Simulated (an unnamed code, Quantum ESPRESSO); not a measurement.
# Band edges of 1T-SbSI, 1 layer under strain, part 2 of 2

How do the band edges of 1T-SbSI, 1 layer move against the vacuum when the sheet is stretched?

Quantum ESPRESSO 7.5; plane-wave DFT, PBE, GBRV ultrasoft pseudopotentials; geometry by the unnamed code with PAW datasets.

So far: Starting point; Geometry from the unnamed code.

### Step 3. The script

Under ESM bc1 levels count from the vacuum, or from the mean of the two vacuum levels where the sheet has a dipole, so band edges at unlike strains can be compared.

Level of this step: plane-wave DFT, PBE, GBRV ultrasoft pseudopotentials (Quantum ESPRESSO 7.5).

run.py

```python
import json
import numpy as np
from ase import Atoms
from ase.calculators.espresso import Espresso, EspressoProfile

profile = EspressoProfile(command='mpirun -n 4 pw.x -nk 4', pseudo_dir='../pseudo')
pseudopotentials = {'I': 'i_pbe_v1.uspp.F.UPF', 'S': 's_pbe_v1.4.uspp.F.UPF', 'Sb': 'sb_pbe_v1.4.uspp.F.UPF'}
system = {'ecutwfc': 40, 'ecutrho': 200, 'occupations': 'smearing', 'smearing': 'fd', 'degauss': 0.002}


def calculator(name, kpts, **extra):
    data = dict(control=dict(tprnfor=True, verbosity='high', disk_io='none'),
                system=system | extra,
                electrons=dict(conv_thr=1e-09, mixing_beta=0.4, mixing_mode='plain',
                               electron_maxstep=100))
    return Espresso(profile=profile, directory=name, pseudopotentials=pseudopotentials, kpts=kpts, input_data=data)


def centre(atoms):
    z = atoms.positions[:, 2]
    atoms.positions[:, 2] -= (z.max() + z.min()) / 2  # ESM wants the slab about z = 0
    return atoms

sheet = Atoms(
    ['I', 'Sb', 'S'],
    scaled_positions=[
        [0.6666666667, 0.3333333333, 0.4023437715],
        [0.0000000000, 0.0000000000, 0.5222938135],
        [0.3333333333, 0.6666666667, 0.5955135534]],
    cell=[
        [4.088120578333, 0.000000000000, 0.000000000000],
        [-2.044060289167, 3.540416274570, 0.000000000000],
        [0.000000000000, 0.000000000000, 17.871926449400]],
    pbc=True)

rows = []
for strain in [-0.03, -0.015, 0.0, 0.015, 0.03]:
    atoms = sheet.copy()
    atoms.set_cell(sheet.cell.array * [[1 + strain], [1 + strain], [1]], scale_atoms=True)
    atoms = centre(atoms)
    atoms.calc = calculator(f's{strain:+.3f}', (12, 12, 1), assume_isolated='esm', esm_bc='bc1', nbnd=18)
    energy = atoms.get_potential_energy()
    levels = np.array([atoms.calc.get_eigenvalues(kpt=i) for i in range(len(atoms.calc.get_ibz_k_points()))])
    top, bottom = levels[:, 13].max(), levels[:, 14].min()
    direct = (levels[:, 14] - levels[:, 13]).min()
    rows.append([strain, energy, top, bottom, direct])
    print(f'strain {strain:+.3f}: E = {energy:.5f} eV, valence top {top:.3f}, conduction bottom {bottom:.3f}, '
          f'gap {bottom - top:.3f}, least direct gap {direct:.3f} eV')

x, energy, top, bottom, direct = np.array(rows).T
area = np.linalg.norm(np.cross(*sheet.cell[:2]))
stiffness = np.polyfit(x, energy, 2)[0] / area * 16.0218  # C11 + C12, heights clamped
print(f'valence and conduction edges move by {np.polyfit(x, top, 1)[0]:.2f} and {np.polyfit(x, bottom, 1)[0]:.2f} eV per unit biaxial strain')
print(f'C11 + C12 with clamped heights: {stiffness:.1f} N/m')
json.dump(dict(rows=rows, stiffness=stiffness), open('result.json', 'w'))
```

Started as:

```bash
$ OMP_NUM_THREADS=1 python run.py
```

The program printed:

```text
strain -0.030: E = -3738.21083 eV, valence top -5.720, conduction bottom -4.040, gap 1.680, least direct gap 1.871 eV
strain -0.015: E = -3738.25965 eV, valence top -5.848, conduction bottom -4.207, gap 1.641, least direct gap 1.863 eV
strain +0.000: E = -3738.27487 eV, valence top -5.963, conduction bottom -4.366, gap 1.597, least direct gap 1.847 eV
strain +0.015: E = -3738.26036 eV, valence top -6.065, conduction bottom -4.518, gap 1.547, least direct gap 1.823 eV
strain +0.030: E = -3738.21932 eV, valence top -6.157, conduction bottom -4.660, gap 1.496, least direct gap 1.793 eV
valence and conduction edges move by -7.27 and -10.34 eV per unit biaxial strain
C11 + C12 with clamped heights: 73.6 N/m
```

The input that ASE wrote for the first run, and its log:

```
&CONTROL
   verbosity        = 'high'
   tprnfor          = .true.
   disk_io          = 'none'
   pseudo_dir       = '../pseudo'
/
&SYSTEM
   nbnd             = 18
   ecutwfc          = 40
   ecutrho          = 200
   occupations      = 'smearing'
   degauss          = 0.002
   smearing         = 'fd'
   assume_isolated  = 'esm'
   esm_bc           = 'bc1'
   ntyp             = 3
   nat              = 3
   ibrav            = 0
/
&ELECTRONS
   electron_maxstep = 100
   conv_thr         = 1e-09
   mixing_mode      = 'plain'
   mixing_beta      = 0.4
/
&IONS
/
&CELL
/
&FCP
/
&RISM
/
ATOMIC_SPECIES
I 126.90447 i_pbe_v1.uspp.F.UPF
Sb 121.76 sb_pbe_v1.4.uspp.F.UPF
S 32.06 s_pbe_v1.4.uspp.F.UPF

K_POINTS automatic
12 12 1  0 0 0

CELL_PARAMETERS angstrom
3.96547696098301 0.00000000000000 0.00000000000000
-1.98273848049199 3.43420378633290 0.00000000000000
0.00000000000000 0.00000000000000 17.87192644940000

ATOMIC_POSITIONS angstrom
I 1.9827384807 1.1447345953 -1.7261580672  
Sb 0.0000000000 0.0000000000 0.4175802610  
S -0.0000000002 2.2894691910 1.7261580672
```

```text
Program PWSCF v.7.5 starts
[citation notice left out]

     Parallel version (MPI & OpenMP), running on       4 processor cores
     Number of MPI processes:                 4
     Threads/MPI process:                     1

     MPI processes distributed on     1 nodes
[... 1 line left out ...]

Warning: card &CELL ignored
Warning: card &FCP ignored
Warning: card &RISM ignored

     Current dimensions of program PWSCF are:
     Max number of different atomic species (ntypx) = 10
     Max number of k-points (npk) =  40000
     Max angular momentum in pseudopotentials (lmaxx) =  4
     Message from routine setup:
     using ibrav=0 with symmetry is DISCOURAGED, use correct ibrav instead

     K-points division:     npool     =       4
     Subspace diagonalization in iterative solution of the eigenvalue problem:
     a serial algorithm will be used

     G-vector sticks info
     --------------------
     sticks:   dense  smooth     PW     G-vecs:    dense   smooth      PW
     Sum         769     613    187                78453    55911    9081

     Using Slab Decomposition

     bravais-lattice index     =            0
     lattice parameter (alat)  =       7.4937  a.u.
     unit-cell volume          =    1642.4398 (a.u.)^3
     number of atoms/cell      =            3
     number of atomic types    =            3
     number of electrons       =        28.00
     number of Kohn-Sham states=           18
     kinetic-energy cutoff     =      40.0000  Ry
     charge density cutoff     =     200.0000  Ry
     scf convergence threshold =      1.0E-09
     mixing beta               =       0.4000
     number of iterations used =            8  plain     mixing
     Exchange-correlation=  SLA  PW   PBX  PBC
                           (   1   4   3   4   0   0   0)

     Effective Screening Medium Method
     =================================
     Boundary Conditions: Vacuum-Slab-Vacuum
     total charge in unit cell        =   0.0000
     grid points for fit at edges     =        4

[... 10 lines left out ...]
     PseudoPot. # 1 for I  read from file:
     ../pseudo/i_pbe_v1.uspp.F.UPF
     Pseudo is Ultrasoft + core correction, Zval =  7.0
     Generated by new atomic code, or converted to UPF format
     Using radial grid of  893 points,  6 beta functions with:
                l(1) =   0
                l(2) =   0
                l(3) =   1
                l(4) =   1
                l(5) =   2
                l(6) =   2
     Q(r) pseudized with  8 coefficients,  rinner =    1.500   1.500   1.500
                                                       1.500   1.500

     PseudoPot. # 2 for Sb read from file:
     ../pseudo/sb_pbe_v1.4.uspp.F.UPF
     Pseudo is Ultrasoft + core correction, Zval = 15.0
     Generated by new atomic code, or converted to UPF format
     Using radial grid of  891 points,  6 beta functions with:
                l(1) =   0
[... 458 lines left out ...]

          k = 0.0000 0.0000 0.0000 (  6997 PWs)   bands (ev):

   -34.8484 -34.8484 -34.8443 -34.8376 -34.8376 -19.4850 -18.1337 -13.0792
    -7.9138  -7.8452  -7.8452  -6.4325  -6.2434  -6.2434  -4.0397  -3.3670
    -3.3670  -0.8298

     occupation numbers
     1.0000   1.0000   1.0000   1.0000   1.0000   1.0000   1.0000   1.0000
     1.0000   1.0000   1.0000   1.0000   1.0000   1.0000   0.0000   0.0000
     0.0000   0.0000

[... 144 lines left out ...]

     the Fermi energy is    -4.8963 ev

!    total energy              =    -274.75345266 Ry
     estimated scf accuracy    <          5.0E-10 Ry
     smearing contrib. (-TS)   =      -0.00000000 Ry
     internal energy E=F+TS    =    -274.75345266 Ry

     The total energy is F=E-TS. E is the sum of the following terms:
     one-electron contribution =     489.64486692 Ry
     hartree contribution      =    -243.73982616 Ry
     xc contribution           =    -100.88061962 Ry
     ewald contribution        =    -419.77787380 Ry

     convergence has been achieved in  18 iterations

     negative rho (up, down):  1.641E-04 0.000E+00

     Forces acting on atoms (cartesian axes, Ry/au):

     atom    1 type  1   force =     0.00000000   -0.00000000   -0.00990630
     atom    2 type  2   force =     0.00000000   -0.00000000   -0.00870758
     atom    3 type  3   force =     0.00000000   -0.00000000    0.01860143
     The non-local contrib.  to forces
     atom    1 type  1   force =     0.00000000    0.00000000    0.12902624
     atom    2 type  2   force =     0.00000000    0.00000000    0.34103342
     atom    3 type  3   force =     0.00000000   -0.00000000   -0.21124578
     The ionic contribution  to forces
     atom    1 type  1   force =    -0.00000000    0.00000000  -36.46225146
     atom    2 type  2   force =    -0.00000000    0.00000000    7.28795670
     atom    3 type  3   force =     0.00000000   -0.00000000   29.17429476
     The local contribution  to forces
     atom    1 type  1   force =    -0.00000000    0.00000000   36.34296682
     atom    2 type  2   force =    -0.00000000    0.00000000   -7.63600670
     atom    3 type  3   force =     0.00000000   -0.00000000  -28.95570940
     The core correction contribution to forces
     atom    1 type  1   force =     0.00000000   -0.00000000   -0.01968639
     atom    2 type  2   force =     0.00000000   -0.00000000   -0.00162986
     atom    3 type  3   force =    -0.00000000    0.00000000    0.01130572
     The Hubbard contrib.    to forces
     atom    1 type  1   force =     0.00000000    0.00000000    0.00000000
     atom    2 type  2   force =     0.00000000    0.00000000    0.00000000
     atom    3 type  3   force =     0.00000000    0.00000000    0.00000000
     The SCF correction term to forces
     atom    1 type  1   force =    -0.00000000    0.00000000    0.00003849
     atom    2 type  2   force =    -0.00000000    0.00000000   -0.00006114
     atom    3 type  3   force =     0.00000000   -0.00000000   -0.00004387

     Total force =     0.022803     Total SCF correction =     0.000085
     Message from routine punch:
     Nothing written, as per user request (disk_io='none')

[... 1 line left out ...]

[... 1 line left out ...]

[... 1 line left out ...]

[... 3 lines left out ...]

[... 1 line left out ...]

[... 2 lines left out ...]

[... 1 line left out ...]

[... 1 line left out ...]

=------------------------------------------------------------------------------=
   JOB DONE.
=------------------------------------------------------------------------------=
```

Numbers from this step:

```
biaxial stiffness : 73.60 N/m
```

Band edge from the vacuum level against biaxial strain:

```tsv
biaxial strain (%)	valence top (eV)	conduction bottom (eV)
-3.00	-5.72	-4.04
-1.50	-5.85	-4.21
0.00	-5.96	-4.37
1.50	-6.06	-4.52
3.00	-6.16	-4.66
```

The gap by biaxial strain:

```tsv
biaxial strain (%)	on the mesh (eV)	least direct (eV)
-3.00	1.68	1.87
-1.50	1.64	1.86
0.00	1.60	1.85
1.50	1.55	1.82
3.00	1.50	1.79
```

The energy over the lowest by biaxial strain:

```tsv
biaxial strain (%)	energy over the lowest (meV)
-3.00	64.0
-1.50	15.2
0.00	0
1.50	14.5
3.00	55.6
```

### Step 4. The script: PBE, SG15 norm-conserving

Level of this step: plane-wave DFT, PBE, SG15 norm-conserving pseudopotentials (Quantum ESPRESSO 7.5).

run.py is the input of step 3 with these lines changed:

```diff
@@ -6,4 +6,4 @@
 profile = EspressoProfile(command='mpirun -n 4 pw.x -nk 4', pseudo_dir='../pseudo')
-pseudopotentials = {'I': 'i_pbe_v1.uspp.F.UPF', 'S': 's_pbe_v1.4.uspp.F.UPF', 'Sb': 'sb_pbe_v1.4.uspp.F.UPF'}
-system = {'ecutwfc': 40, 'ecutrho': 200, 'occupations': 'smearing', 'smearing': 'fd', 'degauss': 0.002}
+pseudopotentials = {'I': 'I_ONCV_PBE-1.2.upf', 'S': 'S_ONCV_PBE-1.2.upf', 'Sb': 'Sb_ONCV_PBE-1.2.upf'}
+system = {'ecutwfc': 60, 'ecutrho': 240, 'occupations': 'smearing', 'smearing': 'fd', 'degauss': 0.002}
 
@@ -40,7 +40,7 @@
     atoms = centre(atoms)
-    atoms.calc = calculator(f's{strain:+.3f}', (12, 12, 1), assume_isolated='esm', esm_bc='bc1', nbnd=18)
+    atoms.calc = calculator(f's{strain:+.3f}', (12, 12, 1), assume_isolated='esm', esm_bc='bc1', nbnd=23)
     energy = atoms.get_potential_energy()
     levels = np.array([atoms.calc.get_eigenvalues(kpt=i) for i in range(len(atoms.calc.get_ibz_k_points()))])
-    top, bottom = levels[:, 13].max(), levels[:, 14].min()
-    direct = (levels[:, 14] - levels[:, 13]).min()
+    top, bottom = levels[:, 18].max(), levels[:, 19].min()
+    direct = (levels[:, 19] - levels[:, 18]).min()
     rows.append([strain, energy, top, bottom, direct])
```

Started as:

```bash
$ OMP_NUM_THREADS=1 python run.py
```

The program printed:

```text
strain -0.030: E = -4901.51141 eV, valence top -5.727, conduction bottom -4.051, gap 1.676, least direct gap 1.874 eV
strain -0.015: E = -4901.56092 eV, valence top -5.854, conduction bottom -4.219, gap 1.636, least direct gap 1.864 eV
strain +0.000: E = -4901.57681 eV, valence top -5.970, conduction bottom -4.379, gap 1.591, least direct gap 1.847 eV
strain +0.015: E = -4901.56279 eV, valence top -6.071, conduction bottom -4.530, gap 1.541, least direct gap 1.823 eV
strain +0.030: E = -4901.52225 eV, valence top -6.163, conduction bottom -4.673, gap 1.490, least direct gap 1.792 eV
valence and conduction edges move by -7.25 and -10.37 eV per unit biaxial strain
C11 + C12 with clamped heights: 73.8 N/m
```

This step gave:

| Quantity | Value |
| --- | --- |
| biaxial stiffness | 73.80 N/m |

Table of band edge from the vacuum level by biaxial strain:

```tsv
biaxial strain (%)	valence top (eV)	conduction bottom (eV)
-3.00	-5.73	-4.05
-1.50	-5.85	-4.22
0.00	-5.97	-4.38
1.50	-6.07	-4.53
3.00	-6.16	-4.67
```

Gap against biaxial strain:

```tsv
biaxial strain (%)	on the mesh (eV)	least direct (eV)
-3.00	1.68	1.87
-1.50	1.64	1.86
0.00	1.59	1.85
1.50	1.54	1.82
3.00	1.49	1.79
```

Energy over the lowest against biaxial strain:

```tsv
biaxial strain (%)	energy over the lowest (meV)
-3.00	65.4
-1.50	15.9
0.00	0
1.50	14.0
3.00	54.6
```

### Step 5. The arithmetic

Under equal strain ε in the plane, E = A (C11 + C12) ε². From the points at ±1.5 %: d²E/dε² = (15.22 + 14.52 − 2 × 0.00) meV / 0.015² = 132 eV, and 132/(2 × 14.474 Å²) × 16.02 = 73 N/m.

### Step 6. Outcome

- C11 + C12, heights clamped, PBE, GBRV ultrasoft: 74 N/m
- gap on the mesh at zero strain, PBE, GBRV ultrasoft: 1.60 eV
- valence top below the mean of the two vacuum levels at zero strain, PBE, GBRV ultrasoft: 5.96 eV
- shift of the valence top per unit biaxial strain, PBE, GBRV ultrasoft: -7.3 eV
- shift of the conduction bottom per unit biaxial strain, PBE, GBRV ultrasoft: -10.3 eV
- C11 + C12, heights clamped, PBE, SG15 norm-conserving: 74 N/m
- gap on the mesh at zero strain, PBE, SG15 norm-conserving: 1.59 eV
- valence top below the mean of the two vacuum levels at zero strain, PBE, SG15 norm-conserving: 5.97 eV
- shift of the valence top per unit biaxial strain, PBE, SG15 norm-conserving: -7.3 eV
- shift of the conduction bottom per unit biaxial strain, PBE, SG15 norm-conserving: -10.4 eV

The sheet's biaxial stiffness comes to 74 N/m and its gap at zero strain to 1.60 eV (PBE, GBRV ultrasoft). From −3 % to +3 % the gap on the mesh goes from 1.68 to 1.50 eV; it is indirect at every strain. Heights are clamped under strain, which makes a sheet with several atomic planes too stiff. Semilocal gaps are too small. The sheet carries a dipole, so the two faces have unlike vacuum levels and the zero lies between them. Spin-orbit coupling is left out; depending on the atoms that carry the levels of interest, it can split and shift them by tens to hundreds of meV.

[Logs are printed without paths, hosts, clocks, repeated set-up lines and the standing remarks that a program may print on its own settings, such as how far it seeks lower states.]

[Hosts, paths, dates, database ids (printed as entryN), source tags and the programs' standing remarks are cut or masked in the printed files.]

[Maps of the electrostatic potential energy from the unnamed code leave out the sawtooth potential of an applied field or a dipole correction, so their vacuum need not be flat; planar profiles and work functions include it.]
